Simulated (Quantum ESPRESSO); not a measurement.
# Band extrema and thermoelectric coefficients of Rb3TeBr (invented, antiperovskite type), part 2 of 5

How do electrons and holes move in Rb3TeBr (invented, antiperovskite type)? Find the band edges, their curvature and the transport coefficients against doping.

Quantum ESPRESSO 7.5; DFT PBE, scalar-relativistic, plane waves, GBRV ultrasoft pseudopotentials.

So far, gap on the ground-state mesh (eV): step 2 (a first look on a coarse mesh) 1.56.

### Step 3. Relaxing the structure

Gaps and masses hang on the geometry, which is therefore relaxed at this level first.

Contents of relax.in:

```
 &control
    calculation='vc-relax',
    prefix='x',
    outdir='./tmp',
    pseudo_dir='./pseudo',
    tprnfor=.true.,
    tstress=.true.,
    forc_conv_thr=2.0d-05,
    etot_conv_thr=1.0d-07,
    nstep=40,
 /
 &system
    ibrav=0,
    nat=5,
    ntyp=3,
    ecutwfc=40.0,
    ecutrho=240.0,
    occupations='fixed',
    nbnd=22,
 /
 &electrons
    conv_thr=1.0d-11,
    mixing_beta=0.7,
    electron_maxstep=100,
 /
 &ions
 /
 &cell
    press_conv_thr=0.1,
 /
ATOMIC_SPECIES
 Br     79.9040  Br.upf
 Te    127.6000  Te.upf
 Rb     85.4678  Rb.upf
CELL_PARAMETERS angstrom
     7.460000000    0.000000000    0.000000000
     0.000000000    7.460000000    0.000000000
     0.000000000    0.000000000    7.460000000
ATOMIC_POSITIONS crystal
 Br     0.000000000   0.000000000   0.000000000
 Te     0.500000000   0.500000000   0.500000000
 Rb     0.500000000   0.500000000   0.000000000
 Rb     0.500000000   0.000000000   0.500000000
 Rb     0.000000000   0.500000000   0.500000000
K_POINTS automatic
 4 4 4 0 0 0
```

Command:

```sh
> OMP_NUM_THREADS=1 mpirun -n 4 pw.x -nk 4 -in relax.in > relax.out
```

Log:

```text
[banner, memory and clock lines left out]
Program PWSCF v.7.5

     Message from routine setup:
     using ibrav=0 with symmetry is DISCOURAGED, use correct ibrav instead

     G-vector sticks info

     bravais-lattice index     =            0
     lattice parameter (alat)  =      14.0974  a.u.
     unit-cell volume          =    2801.6449 (a.u.)^3
     number of atoms/cell      =            5
     number of atomic types    =            3
     number of electrons       =        40.00
     number of Kohn-Sham states=           22
     kinetic-energy cutoff     =      40.0000  Ry
     charge density cutoff     =     240.0000  Ry
     scf convergence threshold =      1.0E-11
     mixing beta               =       0.7000
     number of iterations used =            8  plain     mixing
     energy convergence thresh.=      1.0E-07
     force convergence thresh. =      2.0E-05
     press convergence thresh. =      1.0E-01
     Exchange-correlation= SLA  PW   PBE  PBE
                           (   1   4   3   4   0   0   0)
     nstep                     =           40

     celldm(1)=  14.097357  celldm(2)=   0.000000  celldm(3)=   0.000000
     celldm(4)=   0.000000  celldm(5)=   0.000000  celldm(6)=   0.000000

     crystal axes: (cart. coord. in units of alat)
               a(1) = (   1.000000   0.000000   0.000000 )
               a(2) = (   0.000000   1.000000   0.000000 )
               a(3) = (   0.000000   0.000000   1.000000 )

     reciprocal axes: (cart. coord. in units 2 pi/alat)
               b(1) = (  1.000000  0.000000  0.000000 )
               b(2) = (  0.000000  1.000000  0.000000 )
               b(3) = (  0.000000  0.000000  1.000000 )

     PseudoPot. # 1 for Br read from file:
     ./pseudo/Br.upf
     Pseudo is Ultrasoft + core correction, Zval =  7.0
     Using radial grid of  879 points,  6 beta functions with:
                l(1) =   0
                l(2) =   0
                l(3) =   1
                l(4) =   1
                l(5) =   2
                l(6) =   2
     Q(r) pseudized with  8 coefficients,  rinner =    1.100   1.100   1.100
                                                       1.100   1.100

     PseudoPot. # 2 for Te read from file:
     ./pseudo/Te.upf
     Pseudo is Ultrasoft + core correction, Zval =  6.0
     Using radial grid of  891 points,  5 beta functions with:
                l(1) =   0
                l(2) =   0
                l(3) =   1
                l(4) =   1
                l(5) =   2
     Q(r) pseudized with  6 coefficients,  rinner =    1.800   1.800   1.800
                                                       1.800   1.800

     PseudoPot. # 3 for Rb read from file:
     ./pseudo/Rb.upf
     Pseudo is Ultrasoft + core correction, Zval =  9.0
     Using radial grid of  881 points,  6 beta functions with:
                l(1) =   0
                l(2) =   0
                l(3) =   1
                l(4) =   1
                l(5) =   2
[...]
Q(r) pseudized with  8 coefficients,  rinner =    1.900   1.900   1.900
                                                       1.900   1.900

     atomic species   valence    mass     pseudopotential
     Br                7.00    79.90400     Br( 1.00)
     Te                6.00   127.60000     Te( 1.00)
     Rb                9.00    85.46780     Rb( 1.00)

     48 Sym. Ops., with inversion, found

   Cartesian axes

     site n.     atom                  positions (alat units)
         1        Br     tau(   1) = (   0.0000000   0.0000000   0.0000000  )
         2        Te     tau(   2) = (   0.5000000   0.5000000   0.5000000  )
         3        Rb     tau(   3) = (   0.5000000   0.5000000   0.0000000  )
         4        Rb     tau(   4) = (   0.5000000   0.0000000   0.5000000  )
         5        Rb     tau(   5) = (   0.0000000   0.5000000   0.5000000  )

     number of k points=    10
                       cart. coord. in units 2pi/alat
        k(    1) = (   0.0000000   0.0000000   0.0000000), wk =   0.0312500
        k(    2) = (   0.0000000   0.0000000   0.2500000), wk =   0.1875000
        k(    3) = (   0.0000000   0.0000000  -0.5000000), wk =   0.0937500
        k(    4) = (   0.0000000   0.2500000   0.2500000), wk =   0.3750000
        k(    5) = (   0.0000000   0.2500000  -0.5000000), wk =   0.3750000
        k(    6) = (   0.0000000  -0.5000000  -0.5000000), wk =   0.0937500
        k(    7) = (   0.2500000   0.2500000   0.2500000), wk =   0.2500000
        k(    8) = (   0.2500000   0.2500000  -0.5000000), wk =   0.3750000
        k(    9) = (   0.2500000  -0.5000000  -0.5000000), wk =   0.1875000
        k(   10) = (  -0.5000000  -0.5000000  -0.5000000), wk =   0.0312500

     Dense  grid:   175829 G-vectors     FFT dimensions: (  72,  72,  72)

     Smooth grid:    95769 G-vectors     FFT dimensions: (  60,  60,  60)

     Initial potential from superposition of free atoms

     starting charge      38.4832, renormalised to      40.0000

     negative rho (up, down):  2.291E-01 0.000E+00
     Starting wfcs are   38 randomized atomic wfcs

     per-process dynamical memory:   119.1 Mb

     Self-consistent Calculation

     iteration #  1     ecut=    40.00 Ry     beta= 0.70
     Davidson diagonalization with overlap
     ethr =  1.00E-02,  avg # of iterations =  2.0

     negative rho (up, down):  2.176E-01 0.000E+00

     total energy              =    -233.01436833 Ry
     estimated scf accuracy    <       0.50154606 Ry

     iteration #  2     ecut=    40.00 Ry     beta= 0.70
     Davidson diagonalization with overlap
     ethr =  1.25E-03,  avg # of iterations =  3.0

     negative rho (up, down):  2.203E-01 0.000E+00

     total energy              =    -233.13490938 Ry
     estimated scf accuracy    <       0.21415797 Ry

     iteration #  3     ecut=    40.00 Ry     beta= 0.70
     Davidson diagonalization with overlap
     ethr =  5.35E-04,  avg # of iterations =  2.5

     negative rho (up, down):  2.221E-01 0.000E+00

     total energy              =    -233.18312624 Ry
     estimated scf accuracy    <       0.00586948 Ry

     iteration #  4     ecut=    40.00 Ry     beta= 0.70
     Davidson diagonalization with overlap
     ethr =  1.47E-05,  avg # of iterations =  5.0

     negative rho (up, down):  2.220E-01 0.000E+00

     total energy              =    -233.18425285 Ry
     estimated scf accuracy    <       0.00102807 Ry

     iteration #  5     ecut=    40.00 Ry     beta= 0.70
     Davidson diagonalization with overlap
     ethr =  2.57E-06,  avg # of iterations =  3.4

     negative rho (up, down):  2.218E-01 0.000E+00

     total energy              =    -233.18451983 Ry
[...]
Using radial grid of  881 points,  6 beta functions with:
                l(1) =   0
                l(2) =   0
                l(3) =   1
                l(4) =   1
                l(5) =   2
                l(6) =   2
     Q(r) pseudized with  8 coefficients,  rinner =    1.900   1.900   1.900
                                                       1.900   1.900

     atomic species   valence    mass     pseudopotential
     Br                7.00    79.90400     Br( 1.00)
     Te                6.00   127.60000     Te( 1.00)
     Rb                9.00    85.46780     Rb( 1.00)

     48 Sym. Ops., with inversion, found

   Cartesian axes

     site n.     atom                  positions (alat units)
         1        Br     tau(   1) = (   0.0000000   0.0000000   0.0000000  )
         2        Te     tau(   2) = (   0.4632755   0.4632755   0.4632755  )
         3        Rb     tau(   3) = (   0.4632755   0.4632755   0.0000000  )
         4        Rb     tau(   4) = (   0.4632755   0.0000000   0.4632755  )
         5        Rb     tau(   5) = (   0.0000000   0.4632755   0.4632755  )

     number of k points=    10
                       cart. coord. in units 2pi/alat
        k(    1) = (   0.0000000   0.0000000   0.0000000), wk =   0.0312500
        k(    2) = (   0.0000000   0.0000000   0.2698179), wk =   0.1875000
        k(    3) = (   0.0000000   0.0000000  -0.5396357), wk =   0.0937500
        k(    4) = (   0.0000000   0.2698179   0.2698179), wk =   0.3750000
        k(    5) = (   0.0000000   0.2698179  -0.5396357), wk =   0.3750000
        k(    6) = (   0.0000000  -0.5396357  -0.5396357), wk =   0.0937500
        k(    7) = (   0.2698179   0.2698179   0.2698179), wk =   0.2500000
        k(    8) = (   0.2698179   0.2698179  -0.5396357), wk =   0.3750000
        k(    9) = (   0.2698179  -0.5396357  -0.5396357), wk =   0.1875000
        k(   10) = (  -0.5396357  -0.5396357  -0.5396357), wk =   0.0312500

     Dense  grid:   140089 G-vectors     FFT dimensions: (  72,  72,  72)

     Smooth grid:    76237 G-vectors     FFT dimensions: (  54,  54,  54)

     Initial potential from superposition of free atoms

     starting charge      38.4832, renormalised to      40.0000

[...]
Starting wfcs are   38 randomized atomic wfcs

     per-process dynamical memory:   113.0 Mb

     Self-consistent Calculation

[...]
total energy              =    -233.20903261 Ry
[...]
iteration #  6     ecut=    40.00 Ry     beta= 0.70
     Davidson diagonalization with overlap
     ethr =  1.68E-07,  avg # of iterations =  2.5

[...]
total energy              =    -233.20904733 Ry
     estimated scf accuracy    <       0.00000425 Ry

     iteration #  7     ecut=    40.00 Ry     beta= 0.70
     Davidson diagonalization with overlap
     ethr =  1.06E-08,  avg # of iterations =  4.0

[...]
total energy              =    -233.20904945 Ry
     estimated scf accuracy    <       0.00000092 Ry

     iteration #  8     ecut=    40.00 Ry     beta= 0.70
     Davidson diagonalization with overlap
     ethr =  2.30E-09,  avg # of iterations =  2.3

     negative rho (up, down):  2.211E-01 0.000E+00

     total energy              =    -233.20904969 Ry
     estimated scf accuracy    <       0.00000001 Ry

     iteration #  9     ecut=    40.00 Ry     beta= 0.70
     Davidson diagonalization with overlap
     ethr =  2.51E-11,  avg # of iterations =  4.8

     negative rho (up, down):  2.211E-01 0.000E+00

     total energy              =    -233.20904970 Ry
     estimated scf accuracy    <          9.2E-10 Ry

     iteration # 10     ecut=    40.00 Ry     beta= 0.70
     Davidson diagonalization with overlap
     ethr =  2.29E-12,  avg # of iterations =  4.2

     negative rho (up, down):  2.211E-01 0.000E+00

     total energy              =    -233.20904970 Ry
     estimated scf accuracy    <          1.6E-10 Ry

     iteration # 11     ecut=    40.00 Ry     beta= 0.70
     Davidson diagonalization with overlap
     ethr =  3.98E-13,  avg # of iterations =  3.4

     negative rho (up, down):  2.211E-01 0.000E+00

     total energy              =    -233.20904970 Ry
     estimated scf accuracy    <          6.6E-11 Ry

     iteration # 12     ecut=    40.00 Ry     beta= 0.70
     Davidson diagonalization with overlap
     ethr =  1.65E-13,  avg # of iterations =  2.0

     negative rho (up, down):  2.211E-01 0.000E+00

     total energy              =    -233.20904970 Ry
     estimated scf accuracy    <          6.8E-13 Ry

     iteration # 13     ecut=    40.00 Ry     beta= 0.70
     Davidson diagonalization with overlap
     ethr =  1.00E-13,  avg # of iterations =  1.1

     negative rho (up, down):  2.211E-01 0.000E+00

     End of self-consistent calculation

          k = 0.0000 0.0000 0.0000 (  9459 PWs)   bands (ev):

[...]
k = 0.0000 0.0000 0.2698 (  9506 PWs)   bands (ev):

[...]
k = 0.0000 0.0000-0.5396 (  9530 PWs)   bands (ev):

[...]
k = 0.0000 0.2698 0.2698 (  9517 PWs)   bands (ev):

[...]
k = 0.0000 0.2698-0.5396 (  9540 PWs)   bands (ev):

[...]
k = 0.0000-0.5396-0.5396 (  9540 PWs)   bands (ev):

[...]
-0.3473   0.1595   0.1595   0.7277   4.1704   4.3410

          k = 0.2698 0.2698 0.2698 (  9513 PWs)   bands (ev):

   -26.1038 -26.1003 -26.1003 -12.0932 -10.3166 -10.2758 -10.2758 -10.2645
   -10.2445 -10.2445 -10.2366 -10.0920 -10.0920  -7.6291  -0.3996  -0.3778
    -0.3778   0.4180   0.4273   0.4273   3.4443   4.7485

          k = 0.2698 0.2698-0.5396 (  9514 PWs)   bands (ev):

   -26.1026 -26.1015 -26.1003 -12.0931 -10.3519 -10.2848 -10.2817 -10.2748
   -10.2424 -10.2348 -10.2311 -10.0939 -10.0783  -7.5422  -0.4217  -0.4020
    -0.3635   0.1275   0.3869   0.4134   4.0539   4.1804

          k = 0.2698-0.5396-0.5396 (  9532 PWs)   bands (ev):

   -26.1015 -26.1015 -26.1015 -12.0928 -10.3994 -10.2935 -10.2835 -10.2835
   -10.2330 -10.2330 -10.2226 -10.0892 -10.0635  -7.4588  -0.4181  -0.4181
    -0.3643   0.1071   0.1071   0.3621   4.3691   4.7709

          k =-0.5396-0.5396-0.5396 (  9568 PWs)   bands (ev):

   -26.1015 -26.1015 -26.1015 -12.0924 -10.4490 -10.2940 -10.2940 -10.2940
   -10.2226 -10.2226 -10.2226 -10.0635 -10.0635  -7.3782  -0.3811  -0.3811
    -0.3811   0.0495   0.0495   0.0495   4.7507   4.9432

     highest occupied, lowest unoccupied level (ev):     0.8516    2.4253

!    total energy              =    -233.20904970 Ry
     estimated scf accuracy    <          1.5E-14 Ry

     The total energy is the sum of the following terms:
     one-electron contribution =     -88.28661788 Ry
     hartree contribution      =      52.30641987 Ry
     xc contribution           =     -79.91248976 Ry
     ewald contribution        =    -117.31636192 Ry

     convergence has been achieved in  13 iterations

     negative rho (up, down):  2.211E-01 0.000E+00

     Forces acting on atoms (cartesian axes, Ry/au):

     atom    1 type  1   force =     0.00000000    0.00000000    0.00000000
     atom    2 type  2   force =     0.00000000    0.00000000    0.00000000
     atom    3 type  3   force =     0.00000000    0.00000000    0.00000000
     atom    4 type  3   force =     0.00000000    0.00000000    0.00000000
     atom    5 type  3   force =     0.00000000    0.00000000    0.00000000

     Total force =     0.000000     Total SCF correction =     0.000000

     Computing stress (Cartesian axis) and pressure

     negative rho (up, down):  2.211E-01 0.000E+00
          total   stress  (Ry/bohr**3)                   (kbar)     P=        0.01
   0.00000008   0.00000000   0.00000000            0.01        0.00        0.00
   0.00000000   0.00000008   0.00000000            0.00        0.01        0.00
   0.00000000   0.00000000   0.00000008            0.00        0.00        0.01

     XML data file, charge density, pseudopotentials, collected wavefunctions
```

Elapsed: 4.9 min, on 4 MPI ranks of Intel Xeon Platinum 8488C (Sapphire Rapids), shared host; peak memory 0.34 GiB; 20 min of CPU time.

Step by step:

```
step  energy less that of the first step (eV)  largest force (eV/Å)  volume (Å³)
   1                                   0.0000                0.0000       415.16
   2                                  -0.0138                0.0000       413.00
   3                                  -0.0340                0.0000       409.76
   4                                  -0.0635                0.0000       404.94
   5                                  -0.1056                0.0000       397.78
   6                                  -0.1634                0.0000       387.20
   7                                  -0.2367                0.0000       371.69
   8                                  -0.3114                0.0000       349.20
   9                                  -0.3329                0.0000       325.77
  10                                  -0.3343                0.0000       330.69
  11                                  -0.3344                0.0000       330.25
  12                                  -0.3344                0.0000       330.24
  13                                  -0.3332                0.0000       330.24
```

```csv
"conventional cell, symmetrised",before,after,change
a (Å),7.460,6.912,-7.3 %
b (Å),7.460,6.912,-7.3 %
c (Å),7.460,6.912,-7.3 %
volume (Å³/atom),83.03,66.05,-20.5 %
```

This step gave:

* free energy: -3172.9708 eV
* energy per atom: -634.5942 eV
* volume per atom: 66.05 Å³
* pressure: 0.001 GPa
* gap on the ground-state mesh: 1.574 eV

The cell shrank by 20.5 % in volume.

(Part 2 of 5 ends here.)

[Launcher and loader lines and one remark on files are left out of these logs.]

[Logs are printed without paths, hosts, clocks, repeated set-up lines and the standing remarks that a program may print on its own settings, such as how far it seeks lower states.]

[Hosts, paths, dates, database ids (printed as entryN), source tags and the programs' standing remarks are cut or masked in the printed files.]
